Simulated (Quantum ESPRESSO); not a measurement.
# Band extrema and thermoelectric coefficients of GeF2 (invented, fluorite type), part 4 of 7

Aim: where do the bands of GeF2 (invented, fluorite type) have their extrema, how heavy are electrons and holes, and what Seebeck coefficient follows?

Quantum ESPRESSO 7.5; DFT LDA, scalar-relativistic, plane waves, GBRV ultrasoft pseudopotentials.

So far, gap on the ground-state mesh (eV): step 2 (a first look on a coarse mesh) 3.12; step 3 (relaxation) 3.67. The relaxed cell has a = 5.365 Å (conventional setting).

**5. Band mesh and path**

Transport needs the bands over the whole zone. They are solved at fixed density on 18×18×18 points, with empty bands.

File nscf.in:

```
&CONTROL
  verbosity = 'high'
  calculation = 'nscf'
  prefix      = 'x'
  outdir      = './tmp'
  pseudo_dir  = './pseudo'
/
&SYSTEM
  nbnd = 23
  ibrav       = 0
  nat         = 3
  ntyp        = 2
  ecutwfc     = 45.0
  ecutrho     = 270.0
  occupations = 'fixed'
/
&ELECTRONS
  diago_full_acc = .true.
  diago_thr_init = 1.0d-9
  conv_thr         = 1.0d-12
  mixing_beta      = 0.7
  electron_maxstep = 100
/
ATOMIC_SPECIES
 Ge     72.6300  Ge.upf
 F      18.9984  F.upf
CELL_PARAMETERS angstrom
     0.000000000    2.682454657    2.682454657
     2.682454657    0.000000000    2.682454657
     2.682454657    2.682454657    0.000000000
ATOMIC_POSITIONS crystal
 Ge     0.000000000   0.000000000   0.000000000
 F      0.250000000   0.250000000   0.250000000
 F      0.750000000   0.750000000   0.750000000
K_POINTS automatic
 18 18 18 0 0 0
```

Command:

```sh
OMP_NUM_THREADS=1 mpirun -n 4 pw.x -nk 4 -in nscf.in > nscf.out
```

The log of the run:

```text
[banner, memory and clock lines left out]
Program PWSCF v.7.5

     Atomic positions and unit cell read from directory:
     ./tmp/x.save/

     Message from routine setup:
     using ibrav=0 with symmetry is DISCOURAGED, use correct ibrav instead

     G-vector sticks info

     bravais-lattice index     =            0
     lattice parameter (alat)  =       7.1688  a.u.
     unit-cell volume          =     260.5096 (a.u.)^3
     number of atoms/cell      =            3
     number of atomic types    =            2
     number of electrons       =        28.00
     number of Kohn-Sham states=           23
     kinetic-energy cutoff     =      45.0000  Ry
     charge density cutoff     =     270.0000  Ry
     Exchange-correlation=  SLA  PZ   NOGX NOGC
                           (   1   1   0   0   0   0   0)

     celldm(1)=   7.168797  celldm(2)=   0.000000  celldm(3)=   0.000000
     celldm(4)=   0.000000  celldm(5)=   0.000000  celldm(6)=   0.000000

     crystal axes: (cart. coord. in units of alat)
               a(1) = (   0.000000   0.707107   0.707107 )
               a(2) = (   0.707107   0.000000   0.707107 )
               a(3) = (   0.707107   0.707107   0.000000 )

     reciprocal axes: (cart. coord. in units 2 pi/alat)
               b(1) = ( -0.707107  0.707107  0.707107 )
               b(2) = (  0.707107 -0.707107  0.707107 )
               b(3) = (  0.707107  0.707107 -0.707107 )

     PseudoPot. # 1 for Ge read from file:
     ./pseudo/Ge.upf
     Pseudo is Ultrasoft + core correction, Zval = 14.0
     Using radial grid of  873 points,  6 beta functions with:
                l(1) =   0
                l(2) =   0
                l(3) =   1
                l(4) =   1
                l(5) =   2
                l(6) =   2
     Q(r) pseudized with  8 coefficients,  rinner =    1.400   1.400   1.400
                                                       1.400   1.400

     PseudoPot. # 2 for F  read from file:
     ./pseudo/F.upf
     Pseudo is Ultrasoft, Zval =  7.0
     Using radial grid of  799 points,  4 beta functions with:
                l(1) =   0
                l(2) =   0
                l(3) =   1
                l(4) =   1
     Q(r) pseudized with  8 coefficients,  rinner =    0.950   0.950   0.950

     atomic species   valence    mass     pseudopotential
     Ge               14.00    72.63000     Ge( 1.00)
     F                 7.00    18.99840     F ( 1.00)

     48 Sym. Ops., with inversion, found

   Cartesian axes

     site n.     atom                  positions (alat units)
         1        Ge     tau(   1) = (   0.0000000   0.0000000   0.0000000  )
         2        F      tau(   2) = (   0.3535534   0.3535534   0.3535534  )
         3        F      tau(   3) = (   1.0606602   1.0606602   1.0606602  )

   Crystallographic axes

     site n.     atom                  positions (cryst. coord.)
         1        Ge     tau(   1) = (  0.0000000  0.0000000  0.0000000  )
         2        F      tau(   2) = (  0.2500000  0.2500000  0.2500000  )
         3        F      tau(   3) = (  0.7500000  0.7500000  0.7500000  )

     number of k points=   195
                       cart. coord. in units 2pi/alat
        k(    1) = (   0.0000000   0.0000000   0.0000000), wk =   0.0003429
        k(    2) = (   0.0392837   0.0392837  -0.0392837), wk =   0.0027435
        k(    3) = (   0.0785674   0.0785674  -0.0785674), wk =   0.0027435
        k(    4) = (   0.1178511   0.1178511  -0.1178511), wk =   0.0027435
        k(    5) = (   0.1571348   0.1571348  -0.1571348), wk =   0.0027435
        k(    6) = (   0.1964186   0.1964186  -0.1964186), wk =   0.0027435
        [...]

                       cryst. coord.
        k(    1) = (   0.0000000   0.0000000   0.0000000), wk =   0.0003429
        k(    2) = (  -0.0000000  -0.0000000   0.0555556), wk =   0.0027435
        k(    3) = (  -0.0000000  -0.0000000   0.1111111), wk =   0.0027435
        k(    4) = (   0.0000000   0.0000000   0.1666667), wk =   0.0027435
        k(    5) = (  -0.0000000  -0.0000000   0.2222222), wk =   0.0027435
        k(    6) = (  -0.0000000  -0.0000000   0.2777778), wk =   0.0027435
        [...]

     Dense  grid:    19579 G-vectors     FFT dimensions: (  40,  40,  40)

     Smooth grid:    10777 G-vectors     FFT dimensions: (  32,  32,  32)

     Dynamical RAM for                 wfc:       0.47 MB

     Dynamical RAM for     wfc (w. buffer):       0.47 MB

     Dynamical RAM for           str. fact:       0.60 MB

     Dynamical RAM for           local pot:       0.00 MB

     Dynamical RAM for          nlocal pot:       0.69 MB

     Dynamical RAM for                qrad:       2.64 MB

     Dynamical RAM for          rho,v,vnew:       2.36 MB

     Dynamical RAM for           G-vectors:       1.20 MB

     Dynamical RAM for          h,s,v(r/c):       0.10 MB

     Dynamical RAM for          <psi|beta>:       0.01 MB

     Dynamical RAM for                 psi:       0.93 MB

     Dynamical RAM for                hpsi:       0.93 MB

     Dynamical RAM for                spsi:       0.93 MB

     Dynamical RAM for      wfcinit/wfcrot:       0.94 MB

     Dynamical RAM for           addusdens:      14.26 MB

     The potential is recalculated from file :
     ./tmp/x.save/charge-density

     Starting wfcs are   17 randomized atomic wfcs +    6 random wfcs

     Band Structure Calculation
     Davidson diagonalization with overlap

     Computing kpt #:     1  of    49 on this pool

     Computing kpt #:     2  of    49 on this pool

     Computing kpt #:     3  of    49 on this pool

     Computing kpt #:     4  of    49 on this pool

     Computing kpt #:     5  of    49 on this pool

     Computing kpt #:     6  of    49 on this pool

     Computing kpt #:     7  of    49 on this pool

     Computing kpt #:     8  of    49 on this pool

     Computing kpt #:     9  of    49 on this pool

     Computing kpt #:    10  of    49 on this pool

     Computing kpt #:    11  of    49 on this pool

     Computing kpt #:    12  of    49 on this pool

     Computing kpt #:    13  of    49 on this pool

     Computing kpt #:    14  of    49 on this pool

     Computing kpt #:    15  of    49 on this pool

     Computing kpt #:    16  of    49 on this pool

[...]
Computing kpt #:    42  of    49 on this pool

     Computing kpt #:    43  of    49 on this pool

     Computing kpt #:    44  of    49 on this pool

     Computing kpt #:    45  of    49 on this pool

     Computing kpt #:    46  of    49 on this pool

     Computing kpt #:    47  of    49 on this pool

     Computing kpt #:    48  of    49 on this pool

     Computing kpt #:    49  of    49 on this pool

     ethr =  1.00E-09,  avg # of iterations = 20.8

     End of band structure calculation

          k = 0.0000 0.0000 0.0000 (  1363 PWs)   bands (ev):

   -18.0602 -18.0602 -18.0602 -18.0462 -18.0462 -17.1517 -15.8031   0.7206
     1.0925   1.0925   1.0925   2.2588   2.2588   2.2588  10.6544  10.6544
    10.6544  16.3225  19.6446  19.6446  23.8597  23.8597  23.8597

          k = 0.0393 0.0393-0.0393 (  1351 PWs)   bands (ev):

   -18.0630 -18.0600 -18.0600 -18.0462 -18.0462 -17.1394 -15.8072   0.5363
     1.0686   1.0911   1.0911   2.2438   2.2438   2.4746  10.5877  10.6904
    10.6904  16.4852  19.6063  19.6063  23.8083  23.8666  23.8666

          k = 0.0786 0.0786-0.0786 (  1327 PWs)   bands (ev):

   -18.0713 -18.0592 -18.0592 -18.0461 -18.0461 -17.1027 -15.8202   0.1354
     1.0319   1.0880   1.0880   2.1999   2.1999   2.9333  10.4248  10.7950
    10.7950  16.9163  19.5056  19.5056  23.6411  23.8921  23.8921

          k = 0.1179 0.1179-0.1179 (  1330 PWs)   bands (ev):

   -18.0849 -18.0583 -18.0583 -18.0460 -18.0460 -17.0415 -15.8441  -0.3075
     0.9860   1.0854   1.0854   2.1311   2.1311   3.4510  10.2411  10.9573
    10.9573  17.4770  19.3744  19.3744  23.2850  23.9457  23.9457

     [... levels at further points cut ...]
          k =-0.7071 0.3143-0.0000 (  1328 PWs)   bands (ev):

   -18.1432 -18.1175 -18.0494 -18.0443 -18.0438 -16.3151 -16.2104  -2.6687
    -0.4960   0.8805   1.3655   2.8533   2.8951   5.2590  10.5374  11.1362
    12.5229  14.3696  20.3013  21.7532  22.5703  25.2102  25.4466

     highest occupied, lowest unoccupied level (ev):     5.2943    8.9570

     XML data file, pseudopotentials, collected wavefunctions
```

The job ended after 9.4 s (4 MPI ranks of Arm Neoverse V1, shared host; peak memory 0.08 GiB; 37 s of CPU time).

Numbers from this step:

| Quantity | Value |
| --- | --- |
| gap on the band mesh | 3.663 eV |

**6. Bands along a path**

The levels are followed along a path through the zone.

A path through the symmetry points, for the eye.

bands.in, as its differences from nscf.in of step 5:

```diff
@@ -2,3 +2,3 @@
   verbosity = 'high'
-  calculation = 'nscf'
+  calculation = 'bands'
   prefix      = 'x'
@@ -34,3 +34,12 @@
  F      0.750000000   0.750000000   0.750000000
-K_POINTS automatic
- 18 18 18 0 0 0
+K_POINTS crystal
+ 50
+   0.000000000  0.000000000  0.000000000 1
+   0.062500000  0.000000000  0.062500000 1
+   0.125000000  0.000000000  0.125000000 1
+   0.187500000  0.000000000  0.187500000 1
+   0.250000000  0.000000000  0.250000000 1
+   0.312500000  0.000000000  0.312500000 1
+   0.375000000  0.000000000  0.375000000 1
+   0.437500000  0.000000000  0.437500000 1
+      [... 42 more points cut here ...]
```

Command:

```sh
OMP_NUM_THREADS=1 mpirun -n 4 pw.x -nk 4 -in bands.in > bands.out
```

The log of the run:

```text
[banner, memory and clock lines left out]
Program PWSCF v.7.5

     Atomic positions and unit cell read from directory:
     ./tmp/x.save/

     Message from routine setup:
     using ibrav=0 with symmetry is DISCOURAGED, use correct ibrav instead

     G-vector sticks info

     bravais-lattice index     =            0
     lattice parameter (alat)  =       7.1688  a.u.
     unit-cell volume          =     260.5096 (a.u.)^3
     number of atoms/cell      =            3
     number of atomic types    =            2
     number of electrons       =        28.00
     number of Kohn-Sham states=           23
     kinetic-energy cutoff     =      45.0000  Ry
     charge density cutoff     =     270.0000  Ry
     Exchange-correlation=  SLA  PZ   NOGX NOGC
                           (   1   1   0   0   0   0   0)

     celldm(1)=   7.168797  celldm(2)=   0.000000  celldm(3)=   0.000000
     celldm(4)=   0.000000  celldm(5)=   0.000000  celldm(6)=   0.000000

     crystal axes: (cart. coord. in units of alat)
               a(1) = (   0.000000   0.707107   0.707107 )
               a(2) = (   0.707107   0.000000   0.707107 )
               a(3) = (   0.707107   0.707107   0.000000 )

     reciprocal axes: (cart. coord. in units 2 pi/alat)
               b(1) = ( -0.707107  0.707107  0.707107 )
               b(2) = (  0.707107 -0.707107  0.707107 )
               b(3) = (  0.707107  0.707107 -0.707107 )

     PseudoPot. # 1 for Ge read from file:
     ./pseudo/Ge.upf
     Pseudo is Ultrasoft + core correction, Zval = 14.0
     Using radial grid of  873 points,  6 beta functions with:
                l(1) =   0
                l(2) =   0
                l(3) =   1
                l(4) =   1
                l(5) =   2
                l(6) =   2
     Q(r) pseudized with  8 coefficients,  rinner =    1.400   1.400   1.400
                                                       1.400   1.400

     PseudoPot. # 2 for F  read from file:
     ./pseudo/F.upf
     Pseudo is Ultrasoft, Zval =  7.0
     Using radial grid of  799 points,  4 beta functions with:
                l(1) =   0
                l(2) =   0
                l(3) =   1
                l(4) =   1
     Q(r) pseudized with  8 coefficients,  rinner =    0.950   0.950   0.950

     atomic species   valence    mass     pseudopotential
     Ge               14.00    72.63000     Ge( 1.00)
     F                 7.00    18.99840     F ( 1.00)

     48 Sym. Ops., with inversion, found

   Cartesian axes

     site n.     atom                  positions (alat units)
         1        Ge     tau(   1) = (   0.0000000   0.0000000   0.0000000  )
         2        F      tau(   2) = (   0.3535534   0.3535534   0.3535534  )
         3        F      tau(   3) = (   1.0606602   1.0606602   1.0606602  )

   Crystallographic axes

     site n.     atom                  positions (cryst. coord.)
         1        Ge     tau(   1) = (  0.0000000  0.0000000  0.0000000  )
         2        F      tau(   2) = (  0.2500000  0.2500000  0.2500000  )
         3        F      tau(   3) = (  0.7500000  0.7500000  0.7500000  )

     number of k points=    50
                       cart. coord. in units 2pi/alat
        k(    1) = (   0.0000000   0.0000000   0.0000000), wk =   0.0400000
        k(    2) = (   0.0000000   0.0883883   0.0000000), wk =   0.0400000
        k(    3) = (   0.0000000   0.1767767   0.0000000), wk =   0.0400000
        k(    4) = (  -0.0000000   0.2651650   0.0000000), wk =   0.0400000
        k(    5) = (   0.0000000   0.3535534   0.0000000), wk =   0.0400000
        k(    6) = (   0.0000000   0.4419417  -0.0000000), wk =   0.0400000
        [...]

                       cryst. coord.
        k(    1) = (   0.0000000   0.0000000   0.0000000), wk =   0.0400000
        k(    2) = (   0.0625000   0.0000000   0.0625000), wk =   0.0400000
        k(    3) = (   0.1250000   0.0000000   0.1250000), wk =   0.0400000
        k(    4) = (   0.1875000   0.0000000   0.1875000), wk =   0.0400000
        k(    5) = (   0.2500000   0.0000000   0.2500000), wk =   0.0400000
        k(    6) = (   0.3125000   0.0000000   0.3125000), wk =   0.0400000
        [...]

     Dense  grid:    19579 G-vectors     FFT dimensions: (  40,  40,  40)

     Smooth grid:    10777 G-vectors     FFT dimensions: (  32,  32,  32)

     Dynamical RAM for                 wfc:       0.47 MB

     Dynamical RAM for     wfc (w. buffer):       0.47 MB

     Dynamical RAM for           str. fact:       0.60 MB

     Dynamical RAM for           local pot:       0.00 MB

     Dynamical RAM for          nlocal pot:       0.69 MB

     Dynamical RAM for                qrad:       2.64 MB

     Dynamical RAM for          rho,v,vnew:       2.36 MB

     Dynamical RAM for           G-vectors:       1.20 MB

     Dynamical RAM for          h,s,v(r/c):       0.10 MB

     Dynamical RAM for          <psi|beta>:       0.01 MB

     Dynamical RAM for                 psi:       0.93 MB

     Dynamical RAM for                hpsi:       0.93 MB

     Dynamical RAM for                spsi:       0.93 MB

     Dynamical RAM for      wfcinit/wfcrot:       0.94 MB

     Dynamical RAM for           addusdens:      14.26 MB

     The potential is recalculated from file :
     ./tmp/x.save/charge-density

     Starting wfcs are   17 randomized atomic wfcs +    6 random wfcs

     Band Structure Calculation
     Davidson diagonalization with overlap

     Computing kpt #:     1  of    13 on this pool

     Computing kpt #:     2  of    13 on this pool

     Computing kpt #:     3  of    13 on this pool

     Computing kpt #:     4  of    13 on this pool

     Computing kpt #:     5  of    13 on this pool

     Computing kpt #:     6  of    13 on this pool

     Computing kpt #:     7  of    13 on this pool

     Computing kpt #:     8  of    13 on this pool

     Computing kpt #:     9  of    13 on this pool

     Computing kpt #:    10  of    13 on this pool

     Computing kpt #:    11  of    13 on this pool

     Computing kpt #:    12  of    13 on this pool

     Computing kpt #:    13  of    13 on this pool

     ethr =  1.00E-09,  avg # of iterations = 19.4

     End of band structure calculation

          k = 0.0000 0.0000 0.0000 (  1363 PWs)   bands (ev):

   -18.0602 -18.0602 -18.0602 -18.0462 -18.0462 -17.1517 -15.8031   0.7206
     1.0925   1.0925   1.0925   2.2588   2.2588   2.2588  10.6544  10.6544
    10.6544  16.3225  19.6446  19.6446  23.8597  23.8597  23.8597

          k = 0.0000 0.0884 0.0000 (  1335 PWs)   bands (ev):

   -18.0652 -18.0596 -18.0596 -18.0463 -18.0460 -17.1312 -15.8098   0.4287
     1.0299   1.0299   1.1569   2.2860   2.2860   2.5162  10.4934  10.7407
    10.7407  16.5862  19.4535  19.7213  23.6961  23.9101  23.9101

          k = 0.0000 0.1768 0.0000 (  1323 PWs)   bands (ev):

   -18.0795 -18.0579 -18.0579 -18.0470 -18.0454 -17.0724 -15.8285  -0.1670
     0.8639   0.8639   1.3430   2.3553   2.3553   3.0158  10.1084  10.9814
    10.9814  17.1065  19.1527  19.9513  23.2385  24.0541  24.0541

          k =-0.0000 0.2652 0.0000 (  1327 PWs)   bands (ev):

   -18.1011 -18.0553 -18.0553 -18.0479 -18.0447 -16.9824 -15.8558  -0.8271
     0.6397   0.6397   1.6291   2.4458   2.4458   3.5374   9.6700  11.3288
    11.3288  16.9928  19.6497  20.3349  22.5721  24.2558  24.2558

     [... levels at further points cut ...]
          k = 0.0000 0.7071 0.0000 (  1338 PWs)   bands (ev):

   -18.1960 -18.0520 -18.0444 -18.0444 -18.0414 -16.5692 -15.9621  -2.8162
    -0.1418  -0.1418   2.7701   2.7701   2.9810   4.9171   8.9838  12.6509
    12.6509  13.7812  19.8497  24.4419  24.4419  24.5133  24.6340

     XML data file, pseudopotentials, collected wavefunctions
```

Elapsed: 3 s, on 4 MPI ranks; peak memory 0.08 GiB; 12 s of CPU time.

The electronic bands at the labelled points (eV, zero at the Fermi or highest occupied level of the dense run; v1 is the highest filled band, c1 the lowest empty one):

| point | v4 | v3 | v2 | v1 | c1 | c2 | c3 | c4 |
| --- | --- | --- | --- | --- | --- | --- | --- | --- |
| Γ | -4.20 | -3.04 | -3.04 | -3.04 | 5.36 | 5.36 | 5.36 | 11.03 |
| halfway | -3.31 | -2.75 | -2.75 | -1.28 | 4.00 | 6.43 | 6.43 | 10.93 |
| X | -2.52 | -2.52 | -2.31 | -0.38 | 3.69 | 7.36 | 7.36 | 8.49 |
| halfway | -2.73 | -2.60 | -2.33 | -0.28 | 4.00 | 7.06 | 7.32 | 8.65 |
| U | -3.22 | -2.80 | -2.38 | -0.09 | 4.75 | 6.38 | 7.18 | 9.13 |
| jump to K | -3.22 | -2.80 | -2.38 | -0.09 | 4.75 | 6.38 | 7.18 | 9.13 |
| halfway | -3.84 | -3.73 | -2.72 | -0.81 | 4.70 | 6.12 | 6.21 | 12.15 |
| Γ | -4.20 | -3.04 | -3.04 | -3.04 | 5.36 | 5.36 | 5.36 | 11.03 |
| halfway | -4.21 | -3.30 | -3.30 | -1.10 | 4.76 | 5.98 | 5.98 | 12.91 |
| L | -4.14 | -3.62 | -3.62 | 0.00 | 4.82 | 6.64 | 6.64 | 13.28 |
| halfway | -4.22 | -2.91 | -2.81 | -0.02 | 5.16 | 6.05 | 6.92 | 10.33 |
| W | -4.18 | -2.43 | -2.41 | -0.03 | 5.54 | 5.54 | 7.22 | 9.10 |
| halfway | -3.08 | -2.49 | -2.35 | -0.20 | 4.28 | 6.79 | 7.28 | 8.77 |
| X | -2.52 | -2.52 | -2.31 | -0.38 | 3.69 | 7.36 | 7.36 | 8.49 |

On this path the gap is indirect, 3.67 eV, with the valence top at L and the conduction bottom between Γ and X. The least direct gap is 4.07 eV.

[end of part 4 of 7]

[Launcher and loader lines and one remark on files are left out of these logs.]

[Logs are printed without paths, hosts, clocks, repeated set-up lines and the standing remarks that a program may print on its own settings, such as how far it seeks lower states.]

[Hosts, paths, dates, database ids (printed as entryN), source tags and the programs' standing remarks are cut or masked in the printed files.]
